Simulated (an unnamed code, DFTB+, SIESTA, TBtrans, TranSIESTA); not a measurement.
# Green-function transport: disilanedithiolate between two Au chains, part 2 of 5

Which level of theory is enough for the transmission of disilanedithiolate between two Au chains? The current runs along the third cell vector; the first and last atoms are layers of the leads.

SIESTA 5.4.2, TranSIESTA 5.4.2, TBtrans 5.4.2, the unnamed code and DFTB+ 25.1; PBE, numerical atomic orbitals (DZP), PseudoDojo norm-conserving files converted to PSML; other levels are named step by step (the session's first sound run).

So far. Step 2 (The electrode): SIESTA lists orbital radii in bohr. The longest on the lead's atoms, 6.13 bohr, is 3.24 Å, so two such orbitals overlap up to 6.49 Å; the nearest atoms of layers two apart are 10.40 Å apart. The projectors of the pseudopotentials let the Hamiltonian reach a little farther than the overlap.

### 3. The junction at zero bias, case PBE, DZP

This step: PBE, numerical atomic orbitals (DZP), PseudoDojo norm-conserving files converted to PSML; open system by non-equilibrium Green functions (TranSIESTA 5.4.2).

The scattering region is made self-consistent with the leads attached; the density comes from a contour in the complex plane, and the charge is free to flow in or out.

File DEV.fdf:

```
SystemLabel DEV
NumberOfAtoms 18
NumberOfSpecies 4
%block ChemicalSpeciesLabel
  1 79 Au
  2 16 S
  3 1 H
  4 14 Si
%endblock ChemicalSpeciesLabel
LatticeConstant 1.0 Ang
%block LatticeVectors
  12.690133 0.000000 0.000000
  0.000000 10.730470 0.000000
  0.000000 0.000000 32.313811
%endblock LatticeVectors
AtomicCoordinatesFormat Ang
%block AtomicCoordinatesAndAtomicSpecies
  6.345067 5.365235 1.300000 1
  6.345067 5.365235 3.900000 1
  6.345067 5.365235 6.500000 1
  6.345067 5.365235 9.100000 1
  6.345067 5.365235 11.700000 1
  7.668012 5.497571 13.637731 2
  6.201955 7.480470 15.265395 3
  6.809483 6.143412 15.498258 4
  5.711076 5.195508 15.827125 3
  9.440133 7.194232 16.908107 3
  8.369213 6.203499 17.196880 4
  8.993568 4.867383 17.389764 3
  7.462947 6.742818 19.072673 2
  6.345067 5.365235 20.613811 1
  6.345067 5.365235 23.213811 1
  6.345067 5.365235 25.813811 1
  6.345067 5.365235 28.413811 1
  6.345067 5.365235 31.013811 1
%endblock AtomicCoordinatesAndAtomicSpecies
XC.Functional GGA
XC.Authors PBE
PAO.BasisSize DZP
PAO.EnergyShift 0.01 Ry
PAO.SplitNorm 0.15
Mesh.Cutoff 300 Ry
ElectronicTemperature 300 K
Spin non-polarized
MaxSCFIterations 200
SCF.MustConverge true
SCF.DM.Tolerance 0.002
SCF.H.Tolerance 0.03 eV
TS.SCF.DM.Tolerance 0.0001
TS.SCF.H.Tolerance 2.205e-04 Ry
SCF.Mixer.Method Pulay
SCF.Mixer.Weight 0.1
SCF.Mixer.History 10
WriteMullikenPop 1
%block kgrid.MonkhorstPack
  1 0 0 0.0
  0 1 0 0.0
  0 0 5 0.0
%endblock kgrid.MonkhorstPack
%block TS.Elecs
  Left
  Right
%endblock TS.Elecs
%block TS.Elec.Left
  HS ELEC.TSHS
  chemical-potential Left
  semi-inf-direction -A3
  electrode-position 1
  bulk true
  Eta 0.0001 eV
  Out-of-core true
  tbt.Out-of-core false
%endblock TS.Elec.Left
%block TS.Elec.Right
  HS ELEC.TSHS
  chemical-potential Right
  semi-inf-direction +A3
  electrode-position end -1
  bulk true
  Eta 0.0001 eV
  Out-of-core true
  tbt.Out-of-core false
%endblock TS.Elec.Right
%block TS.ChemPots
  Left
  Right
%endblock TS.ChemPots
%block TS.ChemPot.Left
  mu V/2
  contour.eq
    begin
      C-Left
      T-Left
    end
%endblock TS.ChemPot.Left
%block TS.Contour.C-Left
  part circle
  from -130.0 eV + V/2 to -10 kT + V/2
  points 40
  method g-legendre
%endblock TS.Contour.C-Left
%block TS.Contour.T-Left
  part tail
  from prev to inf
  points 10
  method g-fermi
%endblock TS.Contour.T-Left
%block TS.ChemPot.Right
  mu -V/2
  contour.eq
    begin
      C-Right
      T-Right
    end
%endblock TS.ChemPot.Right
%block TS.Contour.C-Right
  part circle
  from -130.0 eV - V/2 to -10 kT - V/2
  points 40
  method g-legendre
%endblock TS.Contour.C-Right
%block TS.Contour.T-Right
  part tail
  from prev to inf
  points 10
  method g-fermi
%endblock TS.Contour.T-Right
TS.Elecs.Neglect.Principal true
TS.Contours.Eq.Pole 2.5 eV
%block TS.Contours.nEq
  neq
%endblock TS.Contours.nEq
%block TS.Contour.nEq.neq
  part line
  from -|V|/2 - 5 kT to |V|/2 + 5 kT
  delta 0.02 eV
  method mid-rule
%endblock TS.Contour.nEq.neq
Diag.ParallelOverK true
SaveElectrostaticPotential true
DM.UseSaveDM true
SolutionMethod transiesta
TS.Voltage 0 eV
TS.SCF.dQ.Converge false
TS.Contours.nEq.Eta 0.005 eV
```

Started as:

```
OMP_NUM_THREADS=1 siesta DEV.fdf > dzp.scf0.out
```

Log:

```text
[set-up: chosen lines alone; mixer, timer, moment and ruler lines and repeats of a warning are left out throughout]
                           *  WELCOME TO SIESTA  *
reinit: Reading from file DEV.fdf
reinit: System Label: DEV
Semicore shell(s) with  8 electrons included in the valence for Au
# WARNING: This information might be incomplete!
siesta: System type = chain
initatomlists: Number of atoms, orbitals, and projectors:     18   262   342
redata: Spin configuration                          = none
redata: Mesh Cutoff                                 =   300.0000 Ry
redata: Max. number of SCF Iter                     =      200
Total number of electrons:   214.000000
siesta: k-grid: Number of k-points = 3
ts: Voltage                                         =    0.0000 Volts
ts: Electronic temperature                          =  300.000000 K
ts: Solution method                                 =    BTD
ts:           >> Electrodes <<
ts: >> Left
ts:   Semi-infinite direction for electrode         = negative wrt. E3
ts:   Chemical shift                                =    0.000000 eV
ts:   Electronic temperature                        =  300.000000 K
ts:   Bulk H, S in electrode region                 =    T
ts: >> Right
ts:   Semi-infinite direction for electrode         = positive wrt. E3
ts:   Chemical shift                                =    0.000000 eV
ts:   Electronic temperature                        =  300.000000 K
ts:   Bulk H, S in electrode region                 =    T
ts:            >> Residual contour <<
ts:    Number of poles                              =   16
ts:          >> Equilibrium contour <<
 Left principal cell is perfect!
 Right principal cell is perfect!
Attempting to read DM, EDM from TSDE file... Failed...
Attempting to read DM from file... Failed...
transiesta: Initialization run using siesta
InitMesh: MESH = 144 x 120 x 360 = 6220800
InitMesh: Mesh cutoff (required, used) =   300.000   343.029 Ry
[...]
iscf     Eharris(eV)        E_KS(eV)     FreeEng(eV)     dDmax    Ef(eV) dHmax(eV)
   scf:    1   -40872.042656   -41076.980508   -41077.031310  2.870966 -1.432454 24.311845
   scf:    2   -41097.767628   -41125.126362   -41125.174407  0.833676 -2.278491 42.497672
   scf:    3   -41113.868260   -41148.421120   -41148.425555  0.655226 -3.070215 20.098256
   scf:    4   -41085.313228   -41149.666759   -41149.679255  0.525522 -3.662117 27.836789
   scf:    5   -41120.278035   -41155.994788   -41156.017579  0.678445 -4.183103 25.471428
   scf:    6   -41127.637608   -41142.620974   -41142.624686  0.259389 -3.979183 31.643936
   scf:    7   -41177.928958   -41180.132685   -41180.188591  1.056190 -5.194790  6.128128
   scf:    8   -41181.713857   -41181.017477   -41181.065433  0.065099 -5.244709  4.478002
   scf:    9   -41181.658807   -41181.425049   -41181.480704  0.086335 -5.281836  2.213919
   scf:   10   -41179.745303   -41181.192813   -41181.246220  0.209865 -5.266866  4.343688
   scf:   11   -41181.577652   -41181.720783   -41181.768997  0.198734 -5.314817  0.849124
   scf:   12   -41181.688614   -41181.723934   -41181.777793  0.015835 -5.320716  1.148591
   scf:   13   -41181.725633   -41181.739308   -41181.789241  0.041502 -5.324989  0.972997
   scf:   14   -41181.788881   -41181.768879   -41181.823257  0.027642 -5.319296  0.456476
   scf:   15   -41181.777224   -41181.778737   -41181.838355  0.023613 -5.319118  0.215529
   scf:   16   -41181.779937   -41181.779398   -41181.839306  0.001615 -5.320361  0.193227
   scf:   17   -41181.774591   -41181.778667   -41181.840549  0.012282 -5.321260  0.127140
   scf:   18   -41181.781465   -41181.780797   -41181.841536  0.006049 -5.324909  0.030059
   scf:   19   -41181.780415   -41181.780624   -41181.841637  0.001202 -5.327150  0.018263
SCF Convergence by DM+H criterion
max |DM_out - DM_in|         :     0.0012023351
max |H_out - H_in|      (eV) :     0.0182633995
SCF cycle converged after 19 iterations
[...]
*  WELCOME TO TRANSIESTA  *
[...]
transiesta: Charge distribution, target =    214.00000
Total charge                  [Q]  :    214.00000
Device                        [D]  :     99.55992
Left                          [E1] :    56.55350
Left                 / device [C1] :     0.44683
Right                         [E2] :    56.55187
Right                / device [C2] :     0.44829
Other                         [O]  :      0.43960
Excess charge                [dQ]  : -7.67386E-13
ts-q:         D        E1        C1        E2        C2         dQ
ts-q:    99.648    56.553     0.457    56.552     0.453  0.102E+00
[...]
iscf     Eharris(eV)        E_KS(eV)     FreeEng(eV)     dDmax    Ef(eV) dHmax(eV)
ts-scf:    1   -48577.745144   -48577.144168   -48577.144168  0.042706 -5.327150  0.895711
ts-q:    99.515    56.553     0.453    56.552     0.453 -0.343E-01
ts-scf:    2   -48575.247039   -48576.303200   -48576.303200  0.061981 -5.327150  1.091524
ts-q:    99.507    56.553     0.454    56.552     0.453 -0.411E-01
ts-scf:    3   -48576.253819   -48576.336116   -48576.336116  0.058907 -5.327150  0.634373
ts-q:    99.613    56.553     0.454    56.552     0.453  0.644E-01
ts-scf:    4   -48577.435807   -48576.902875   -48576.902875  0.042615 -5.327150  0.374921
ts-q:    99.573    56.553     0.453    56.552     0.452  0.235E-01
ts-scf:    5   -48576.437777   -48576.672459   -48576.672459  0.011141 -5.327150  0.081636
ts-q:    99.565    56.553     0.452    56.552     0.452  0.133E-01
ts-scf:    6   -48576.519380   -48576.596335   -48576.596335  0.004070 -5.327150  0.020974
ts-q:    99.566    56.553     0.451    56.552     0.452  0.144E-01
ts-scf:    7   -48576.593317   -48576.594832   -48576.594832  0.001889 -5.327150  0.017064
ts-q:    99.565    56.553     0.451    56.552     0.452  0.134E-01
ts-scf:    8   -48576.590462   -48576.592674   -48576.592674  0.000469 -5.327150  0.003257
ts-q:    99.564    56.553     0.451    56.552     0.452  0.121E-01
ts-scf:    9   -48576.585946   -48576.589344   -48576.589344  0.000466 -5.327150  0.012194
ts-q:    99.566    56.553     0.451    56.552     0.452  0.135E-01
ts-scf:   10   -48576.605567   -48576.597427   -48576.597427  0.000363 -5.327150  0.004898
ts-q:    99.563    56.553     0.451    56.552     0.452  0.114E-01
ts-scf:   11   -48576.575169   -48576.586353   -48576.586353  0.000719 -5.327150  0.013141
ts-q:    99.565    56.553     0.451    56.552     0.452  0.128E-01
ts-scf:   12   -48576.600717   -48576.593506   -48576.593506  0.000473 -5.327150  0.001509
ts-q:    99.565    56.553     0.451    56.552     0.452  0.133E-01
ts-scf:   13   -48576.599586   -48576.596533   -48576.596533  0.000248 -5.327150  0.004345
ts-q:    99.565    56.553     0.451    56.552     0.452  0.129E-01
ts-scf:   14   -48576.591979   -48576.594266   -48576.594266  0.000189 -5.327150  0.000032
ts-q:    99.565    56.553     0.451    56.552     0.452  0.129E-01
ts-scf:   15   -48576.594286   -48576.594276   -48576.594276  0.000001 -5.327150  0.000011
SCF Convergence by DM+H criterion
max |DM_out - DM_in|         :     0.0000005577
max |H_out - H_in|      (eV) :     0.0000114986
     Q(TS) - Q(dev)          :     0.0129111994
SCF cycle converged after 15 iterations
[...]
siesta: E_KS(eV) =           -41181.8773
[...]
Max    1.108733    constrained
[...]
Max    1.108733    constrained
[...]
transiesta: Charge distribution, target =    214.00000
Total charge                  [Q]  :    214.01291
Device                        [D]  :     99.56494
Left                          [E1] :    56.55350
Left                 / device [C1] :     0.45134
Right                         [E2] :    56.55187
Right                / device [C2] :     0.45167
Other                         [O]  :      0.43960
Excess charge                [dQ]  :  1.29112E-02
[...]
siesta: Final energy (eV):
siesta:  Band Struct. =   -6742.742277
siesta:       Kinetic =   11999.421810
siesta:       Hartree =   34963.141231
siesta:         Edftu =       0.000000
siesta:       Eso     =       0.000000
siesta:    Ext. field =       0.000000
siesta:         Exch. =   -6950.531681
siesta:         Corr. =    -428.762469
siesta:     Bulk bias =       0.000000
siesta:   Exch.-corr. =   -7379.294150
siesta:  Ion-electron =  -83286.857528
siesta:       Ion-ion =    2521.711367
siesta:       Ekinion =       0.000000
siesta: D3 dispersion =       0.000000
siesta:         Total =  -41181.877270
ts:         E-dN  =       0.000000
ts:     Band Stru =   -2867.248368
ts:       Kinetic =    5009.098208
ts:      Ion-elec =  -83691.250932
ts:         Total =  -48576.594276
siesta:         Fermi =      -5.327150
siesta: Atomic forces (eV/Ang):
siesta:      1    0.026112    0.009716    0.021467
siesta:      2   -0.059337   -0.033609   -0.008296
siesta:      3   -0.057455    0.018641    0.150738
siesta:      4    0.235560    0.073861   -0.078267
siesta:      5    0.138186    0.064905    0.661709
siesta:      6    0.366898   -0.214373   -0.739935
siesta:      7   -0.161698    0.482712    0.173869
siesta:      8   -0.747247   -0.131931   -1.108733
siesta:      9   -0.323731   -0.222197    0.354723
siesta:     10    0.230111    0.357378   -0.019398
siesta:     11    0.087003   -0.632560    0.908195
siesta:     12    0.226546   -0.417242   -0.209212
siesta:     13   -0.533449    0.338894    0.529549
siesta:     14    0.445211    0.252639   -0.585413
siesta:     15    0.209422    0.149138    0.012627
siesta:     16   -0.035321   -0.076139   -0.092530
siesta:     17   -0.071133   -0.039818    0.049344
siesta:     18    0.021189    0.019807   -0.023862
siesta: ----------------------------------------
siesta:    Tot   -0.003132   -0.000179   -0.003428
[...]
WARNING: BASIS_ENTHALPY and BASIS_HARRIS_ENTHALPY files are deprecated. They will be removed in future releases.
[...]
Mulliken Atomic Populations:
Atom #   charge [q] valence [e]  Species
     1    -0.002877   19.002877  Au
     2    -0.006707   19.006707  Au
     3     0.010618   18.989382  Au
     4    -0.045263   19.045263  Au
     5     0.070477   18.929523  Au
     6    -0.001429    6.001429  S
     7    -0.129811    1.129811  H
     8     0.206535    3.793465  Si
     9    -0.132922    1.132922  H
    10    -0.120604    1.120604  H
    11     0.211801    3.788199  Si
    12    -0.127991    1.127991  H
    13     0.014005    5.985995  S
    14     0.100205   18.899795  Au
    15    -0.061442   19.061442  Au
    16     0.009337   18.990663  Au
    17    -0.010904   19.010904  Au
    18     0.004059   18.995941  Au
--------------------
 Total    -0.012911
[...]
dhscf: Vacuum level (max, mean) =    0.252203    0.036495 eV
[...]
InitMesh               1       0.049       0.049     0.05
[...]
Job completed
Job completed
```

Hardware: 1 MPI rank of Intel Xeon 6975P-C (Granite Rapids), shared host.

Numbers from this step:

```
orbitals                         : 262
excess charge of the open region : 0.0129 e
```

The open region is not held to a fixed charge; it ends 0.013 electron over neutrality, which is small. The largest force on an atom between the electrode layers and over 3 Å from them is 1.3 eV/Å, so this geometry lies well off its minimum at this level.

[end of part 2 of 5]

[Logs are printed without paths, hosts, clocks, repeated set-up lines and the standing remarks that a program may print on its own settings, such as how far it seeks lower states.]

[Hosts, paths, dates, database ids (printed as entryN), source tags and the programs' standing remarks are cut or masked in the printed files.]

[The hand estimate by Mott's formula is printed only where it lies within 25 % of the full integral.]
